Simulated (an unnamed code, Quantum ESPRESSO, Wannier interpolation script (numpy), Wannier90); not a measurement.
# Berry curvature and Hall response of 1T MoI2 monolayer, part 3 of 3

Aim: the intrinsic anomalous Hall and Nernst conductivities of 1T MoI2 monolayer, and how far they are converged.

Quantum ESPRESSO and Wannier90; PBE, plane waves, spinors with spin–orbit coupling; Wannier interpolation.

So far. Step 4 (Self-consistent run): The run ends ferromagnetic, in the typed pattern.

## Step 11: Interpolation on dense meshes

Level of this step: Wannier interpolation of PBE plane-wave DFT on spinors with spin-orbit coupling, PseudoDojo norm-conserving fully relativistic potentials; rigid bands, intrinsic parts; majority spin along the axis (Wannier interpolation script (numpy)).

The Berry curvature peaks sharply where spin–orbit coupling splits states near the Fermi energy, so the sum is repeated on finer meshes, and a temperature smooths the occupation step.

A script takes Wannier90's subspace and gauge as they are, with no iterations of its own, and reads the exact spin matrices. Pairs of states closer than 0.02 eV are damped in the spin and orbital sums (the key broadening serves the optics alone). Meshes are rounded to multiples of the Wannier mesh, and the results are averaged over the point group, which imposes its zeros and equalities. The cell holds 16.4 Å along the normal, vacuum included. Logs give S/cm of that cell; tables and results give the sheet's conductance, and components with a current or field along the normal have no meaning. The axis is that of the majority spin, which the programs print as a positive magnetization.

File berry.in:

```
seed = w
model = wannier90
reduce_mesh = true
fermi_energy = 1.42352
temperature = 100
threads = 4
electrons = 20
moments = -0.000 0.000 1.605  0.000 -0.000 0.007  0.000 -0.000 0.007
meshes = 48 48 1  100 100 1  152 152 1
outer_window = -13.74 17.13
frozen_window = -13.74 3.81
broadening = 0.1
plane = -0.5 -0.5 -0.0  1 0 0  0 1 0
plane_points = 61
node_window = 0.2
node_mesh = 14
```

The run is started by

```
python berry.py berry.in
```

Output:

```text
Wannier interpolation of Berry-phase quantities

 bands 94, functions 28, k-points 16 (4 4 1), neighbours 8
 states in the outer window: 89 to 92; frozen: 26 to 27
 subspace: Omega_I = 41.5443 A^2 [...]; least singular value of the projections 1.78e-01; [...]; share on the trial orbitals 0.9489
 total spread 53.5526 A^2
   n      centre (A)                     spread (A^2)
   1    0.0000    0.0000    8.1900     3.4590
   2    0.0000    0.0000    8.1900     2.8032
   3    0.0000    0.0000    8.1900     1.4657
   4    0.0000    0.0000    8.1900     1.7390
   5    0.0000    0.0000    8.1900     1.5581
   6    0.0000    0.0000    8.1900     1.7424
[...]
sums are averaged over 12 operations of the point group (6 with time reversal)
 Fermi level of the model for 20 electrons at 100 K: 1.4324 eV (+9 meV from the typed one)
 model ready after 1 s

 anomalous Hall conductivity at the Fermi level (S/cm)
   mesh            T = 0: yz          zx          xy    |  T: yz          zx          xy       seconds   points summed
   48   48    1          0.0         0.0       -26.8  |         0.0         0.0       -25.6       0.9      2304
  100  100    1          0.0         0.0       -23.7  |         0.0         0.0       -25.5       0.4      1040
  152  152    1          0.0         0.0       -27.0  |         0.0         0.0       -25.9       0.8      2240
 mesh 48 48 1: spin Hall z:xy x:yz y:zx     -14.3      -2.1      -2.3; orbital    -443.8     -79.3     624.5; Nernst   0.000   0.000   0.042
 mesh 100 100 1: spin Hall z:xy x:yz y:zx     -14.3      -2.1      -2.3; orbital    -443.9     -79.3     625.3; Nernst   0.000   0.000   0.049
 mesh 152 152 1: spin Hall z:xy x:yz y:zx     -14.5      -2.1      -2.3; orbital    -442.9     -79.3     622.3; Nernst   0.000   0.000   0.051
 largest part removed by the averaging on the shifted mesh 48 48 1 (noise of model and mesh): ahc 0, shc 0, ohc 2

 at the Fermi level, T = 100 K: states below 20.000, density of states 1.077 /eV a cell
 anomalous Nernst conductivity yz zx xy (A/(m K)):     0.000     0.000     0.051
 plasma energies xx yy zz (eV):    1.365    1.365    0.000
 spin moment of the model (muB):    0.000    0.000    1.992
 orbital moment about the atoms (muB):   0.0000   0.0000   0.0461
 spin Hall conductivity ((hbar/e) S/cm); rows current, columns field
   x        -9.3        0.0        0.0
             0.0        9.3       -2.1
             0.0        2.3        0.0
   y         0.0        9.3        2.1
             9.3        0.0        0.0
            -2.3        0.0        0.0
   z         0.0      -14.5        0.0
            14.5        0.0        0.0
             0.0        0.0        0.0
 orbital (atom-centred) Hall conductivity ((hbar/e) S/cm); rows current, columns field
   x      -145.9        0.0        0.0
             0.0      145.9      -79.3
             0.0     -622.3        0.0
   y         0.0      145.9       79.3
           145.9        0.0        0.0
           622.3        0.0        0.0
   z         0.0     -442.9        0.0
           442.9        0.0        0.0
             0.0        0.0        0.0
[...]
curvature map on 61 x 61 points: largest |Omega| x y z (A^2)        0.2        0.2        7.7

 touching points of neighbouring bands within 0.2 eV: 0 found (0 s; the search isn't exhaustive)
    k (fractional)              lower band  E-EF (eV)  Chern number

 done after 5 s
```

Elapsed: 5 s, on 4 threads of Arm Neoverse V2, shared host; peak memory 0.15 GiB; 12 s of CPU time.

The model follows the run's bands within 1.5 eV of the Fermi energy to 27 meV r.m.s. and 110 meV at worst, inside the 50 and 400 meV that were set as limits.

On the meshes from coarse to fine the Hall conductance at 100 K reads -0.108, -0.108 and -0.109 e²/h. The value is small, and the last step changes it by about 0.001.

On the meshes from coarse to fine the spin Hall component z:xy at 100 K reads -0.060, -0.060 and -0.061 (hbar/e) e²/h. The value is small, and the last step changes it by about 8.5e-4.

T = 100 K, mesh [152, 152, 1]. Table of anomalous Hall conductivity, xy by shift of the Fermi energy, zero at the neutral filling:

```csv
shift of the Fermi energy (eV),"anomalous Hall conductivity, xy (e²/h)"
-1.50,-0.743
-1.40,-0.667
-1.30,-0.121
-1.20,0.023
-1.10,0.086
-1.00,-0.004
-0.90,0.908
-0.80,1.67
-0.65,0.03
-0.55,0.215
-0.45,0.042
-0.35,-0.01
-0.25,0.928
-0.15,0.378
-0.05,-0.037
0.00,-0.11
0.05,-0.126
0.15,-0.063
0.25,0.023
0.35,-0.015
0.45,-0.139
0.55,-0.257
0.65,-1.02
0.80,0.935
0.90,0.11
1.00,-0.579
1.10,-0.393
1.20,0.359
1.30,0.458
1.40,0.457
1.50,0.611
```

T = 100 K, mesh [152, 152, 1]. Anomalous Nernst conductivity, xy against shift of the Fermi energy, zero at the neutral filling:

```csv
shift of the Fermi energy (eV),"anomalous Nernst conductivity, xy (nA/K)"
-1.50,1.03
-1.35,-0.526
-1.20,-0.174
-1.05,0.095
-0.95,-0.314
-0.80,0.498
-0.65,-0.318
-0.50,0.147
-0.35,-0.509
-0.20,0.893
-0.05,0.197
0.00,0.084
0.05,-0.015
0.20,-0.118
0.35,0.072
0.50,0.167
0.65,0.714
0.80,-9.30
0.95,0.457
1.05,0.233
1.20,-2.16
1.35,2.57
1.50,-0.052
```

Bands and moments of 0 K. Anomalous Nernst conductivity, xy against T:

```csv
T (K),"anomalous Nernst conductivity, xy (nA/K)"
50,0.039
100,0.084
150,0.126
200,0.174
300,0.295
400,0.45
500,0.614
```

T = 100 K, mesh [152, 152, 1]. The spin Hall conductivity, z:xy by shift of the Fermi energy, zero at the neutral filling:

shift of the Fermi energy (eV), spin Hall conductivity, z:xy ((hbar/e) e²/h) and a bar from the least value:
```
    -1.50       0.35 #############################
    -1.40       0.33 ############################
    -1.35       0.16 #########################
    -1.25       0.04 #######################
    -1.20      -0.01 ######################
    -1.10      -0.04 #####################
    -1.00       0.00 ######################
    -0.95       0.00 ######################
    -0.85      -0.88 ####
    -0.75      -0.43 #############
    -0.70      -0.11 ####################
    -0.60       0.13 ########################
    -0.55       0.10 ########################
    -0.45       0.01 ######################
    -0.35      -0.01 ######################
    -0.30       0.15 #########################
    -0.20       0.41 ##############################
    -0.10       0.05 #######################
    -0.05      -0.02 #####################
     0.00      -0.06 #####################
     0.05      -0.07 ####################
     0.10      -0.07 ####################
     0.20      -0.02 #####################
     0.30      -0.01 ######################
     0.35      -0.02 #####################
     0.45      -0.09 ####################
     0.55      -0.21 ##################
     0.60      -0.51 ############
     0.70      -0.93 ###
     0.75      -0.45 #############
     0.85      -1.10 
     0.95       0.20 ##########################
     1.00       0.30 ############################
     1.10       0.18 #########################
     1.20      -0.68 ########
     1.25      -0.47 #############
     1.35      -0.20 ##################
     1.40       0.02 ######################
     1.50       0.22 ##########################
```

The orbital current is built from atom-centred L of all projected shells; its size, and at times its sign, hang on that choice and on the model.

T = 100 K, mesh [152, 152, 1]. Orbital Hall conductivity, z:xy against shift of the Fermi energy, zero at the neutral filling:

```csv
shift of the Fermi energy (eV),"orbital Hall conductivity, z:xy ((hbar/e) e²/h)"
-1.50,-0.245
-1.35,-0.803
-1.20,-2.40
-1.05,-2.55
-0.95,-2.38
-0.80,-1.62
-0.65,-0.587
-0.50,-0.386
-0.35,-0.437
-0.20,-0.21
-0.05,-1.46
0.00,-1.87
0.05,-2.23
0.20,-2.69
0.35,-2.21
0.50,-1.89
0.65,-2.28
0.80,-0.864
0.95,0.221
1.05,0.134
1.20,-0.343
1.35,0.313
1.50,0.494
```

Sign(Ω) log10(1 + |Ω|/Å²), Ω along z of the filled states over k along [1.0, 0.0, 0.0] and k along [0.0, 1.0, 0.0].

Values, 12 rows by 16 columns, each cell a mean:
```
 0.018  0.013  0.009 -0.108 -0.290 -0.023  0.016  0.012  0.019  0.029  0.014 -0.106 -0.106 -0.030  0.029  0.025
 0.016  0.001  0.002  0.029 -0.129 -0.131  0.034  0.004  0.002  0.018  0.019 -0.072 -0.064 -0.070 -0.036  0.017
-0.105  0.013  0.025  0.027  0.055 -0.251 -0.016  0.032  0.020  0.028 -0.016 -0.154 -0.072 -0.061 -0.069 -0.106
-0.215 -0.249 -0.086  0.033  0.030 -0.218  0.048 -0.031  0.031  0.049 -0.153 -0.321 -0.149 -0.064 -0.043 -0.095
 0.011  0.012 -0.037 -0.232 -0.205  0.225  0.772  0.645  0.283 -0.045 -0.340  0.015  0.021  0.013  0.030  0.026
 0.016  0.003  0.019  0.040 -0.057  0.336  0.877  0.687  0.765  0.701 -0.132  0.047  0.026  0.003  0.010  0.023
 0.023  0.010  0.003  0.026  0.047 -0.132  0.701  0.765  0.687  0.877  0.336 -0.057  0.040  0.019  0.003  0.016
 0.026  0.030  0.013  0.021  0.015 -0.340 -0.045  0.283  0.645  0.772  0.225 -0.205 -0.232 -0.037  0.012  0.011
-0.095 -0.043 -0.064 -0.149 -0.321 -0.153  0.049  0.031 -0.031  0.048 -0.218  0.030  0.033 -0.086 -0.249 -0.215
-0.106 -0.069 -0.061 -0.072 -0.154 -0.016  0.028  0.020  0.032 -0.016 -0.251  0.055  0.027  0.025  0.013 -0.105
 0.017 -0.036 -0.070 -0.064 -0.072  0.019  0.018  0.002  0.004  0.034 -0.131 -0.129  0.029  0.002  0.001  0.016
 0.025  0.029 -0.030 -0.106 -0.106  0.014  0.029  0.019  0.012  0.016 -0.023 -0.290 -0.108  0.009  0.013  0.018
```
Columns: k along [1.0, 0.0, 0.0] from -0.5 to 0.5; rows upwards: k along [0.0, 1.0, 0.0] from -0.5 to 0.5.

## Step 12: Spin Hall conductivity by postw90

postw90 gives one component by its own formula, as a check of size and sign.

File w.win:

```
(the same file with)
berry = true
berry_task = shc
shc_method = qiao
berry_kmesh = 44 44 1
shc_alpha = 1
shc_beta = 2
shc_gamma = 3
kubo_adpt_smr = false
kubo_smr_fixed_en_width = 0.1
fermi_energy_min = 0.4235
fermi_energy_max = 2.4235
fermi_energy_step = 0.1
```

The run is started by

```
OMP_NUM_THREADS=1 mpirun -n 4 postw90.x w > shc.out
```

Output:

```text
[excerpt: banners, tables of k-points and intermediate centres left out]
                                    SYSTEM
                                    ------
                              Lattice Vectors (Ang)
                    a_1     4.011073   0.000000  -0.000000
                    a_2    -2.005536   3.473691   0.000000
                    a_3    -0.000000   0.000000  16.380000
                   Unit Cell Volume:     228.22624  (Ang^3)
                        Reciprocal-Space Vectors (Ang^-1)
                    b_1     1.566460   0.904396   0.000000
                    b_2    -0.000000   1.808792  -0.000000
                    b_3     0.000000   0.000000   0.383589
 *----------------------------------------------------------------------------*
 |   Site       Fractional Coordinate          Cartesian Coordinate (Ang)     |
 +----------------------------------------------------------------------------+
 | mo   1   0.00000   0.00000   0.50000   |    0.00000   0.00000   8.19000    |
 | i    1   0.33333   0.66667   0.59808   |   -0.00000   2.31579   9.79658    |
 | i    2   0.66667   0.33333   0.40192   |    2.00554   1.15790   6.58342    |
 *----------------------------------------------------------------------------*
 *-------------------------------- POSTW90 -----------------------------------*
 |  Number of Wannier Functions               :                28             |
 |  Number of electrons per state             :                 1             |
 |  Scissor shift applied to conduction bands :             0.000             |
 |  Number of valence bands                   :       not defined             |
 |  Fermi energy     :      21 steps from    0.423 to    2.424 eV             |
 |  Output verbosity (1=low, 5=high)          :                 1             |
[... cut ...]
 | Completeness relation is fully satisfied [Eq. (B1), PRB 56, 12847 (1997)]  |
 +----------------------------------------------------------------------------+
 |                  b_k Vectors (Ang^-1) and Weights (Ang^2)                  |
 |                  ----------------------------------------                  |
 |            No.         b_k(x)      b_k(y)      b_k(z)        w_b           |
 |            ---        --------------------------------     --------        |
 +----------------------------------------------------------------------------+
 |                           b_k Directions (Ang^-1)                          |
 |                           -----------------------                          |
 |            No.           x           y           z                         |
 |            ---        --------------------------------                     |
 +----------------------------------------------------------------------------+
 Reading restart information from file w.chk :
 written on   at 23:16:02 ... done
 Reading overlaps from w.mmn in get_AA_R
 Computed and read Wannier centres different. This can happen for guiding_centres=T
 Reading spin matrices from w.spn in get_SS_R : Created
 Reading spin matrices from w.spn in get_SHC_R : Created
 Reading overlaps from w.mmn in get_SHC_R
 Properties calculated in module  b e r r y
   * Spin Hall Conductivity
     Qiao's SHC (Phys.Rev.B 98.214402)
     Fermi energy scan
 Calculation started
   k-points       wall      diff
 Interpolation grid: 44 44 1
 Using fixed smearing
       fixed smearing width    0.100 eV
 Output data files related to Spin Hall conductivity:
   * w-shc-fermiscan.dat
 All done: postw90 exiting
```

T = 0 K, mesh [44, 44, 1]. Spin Hall conductivity, z:xy against shift of the Fermi energy, zero at the Fermi energy typed for the model:

```csv
shift of the Fermi energy (eV),"spin Hall conductivity, z:xy ((hbar/e) e²/h)"
-1.000,0.002
-0.900,-0.205
-0.800,-0.699
-0.700,-0.138
-0.600,0.09
-0.500,0.034
-0.400,0.008
-0.300,0.054
-0.200,0.199
-0.100,0.019
0.000,-0.052
0.100,-0.06
0.200,-0.019
0.300,-0.001
0.400,-0.045
0.500,-0.12
0.600,-0.324
0.700,-0.596
0.800,-0.204
0.900,0.074
1.000,0.248
```

The scan is centred on the Fermi energy typed for the model. At zero temperature and on this coarse mesh it is a rough check: at zero shift it gives -0.052 against -0.061 from the script's dense sum.

## Step 13: Results

```json
{
 "state": "ferromagnetic",
 "anomalous Hall conductivity at 100 K, σ_xy": "-0.109 e²/h",
 "anomalous Nernst conductivity at 100 K, α_xy": "0.084 nA/K",
 "spin Hall conductivity z:xy (spin:current,field) at 100 K": "-0.061 (hbar/e) e²/h",
 "Wannier functions": "28, miss along the path 27 meV r.m.s. near the Fermi energy"
}
```

What this shows: At 100 K the intrinsic Hall conductivity of the sheet is -0.109 e²/h. The spin Hall conductivity z:xy is -0.061 (hbar/e) e²/h. A shift of the Fermi energy by ±0.1 eV moves the largest component between -0.126 and 0.103 e²/h, so doping, disorder or another functional can change it much. The curvature on the map reaches about 7.7 Å². In the results only the spin Hall component with the spin along the moments is given; where spin–orbit splittings are small, it also hangs on the damping of close pairs (0.02 eV here). Only the intrinsic part is computed; wherever there are carriers, scattering adds side-jump and skew parts of either sign. The typed magnetic state was kept; it was not shown to be the lowest, and a real sample may order otherwise. Without a Hubbard U, semilocal functionals describe the d shells of such compounds poorly.

[Logs and program files are shortened in this print: banners, set-up blocks, solver, clock and traceback lines can be left out without a mark of their own.]

[Logs are printed without paths, hosts, clocks, repeated set-up lines and the standing remarks that a program may print on its own settings, such as how far it seeks lower states.]

[Hosts, paths, dates, database ids (printed as entryN), source tags and the programs' standing remarks are cut or masked in the printed files.]

[Where a cell is said to come from a database of computed structures, the database is the Materials Project.]

[Lattice constants of own cells that a recipe calls measured were typed without a cited source.]

[This study's Quantum ESPRESSO runs used version 7.5.]
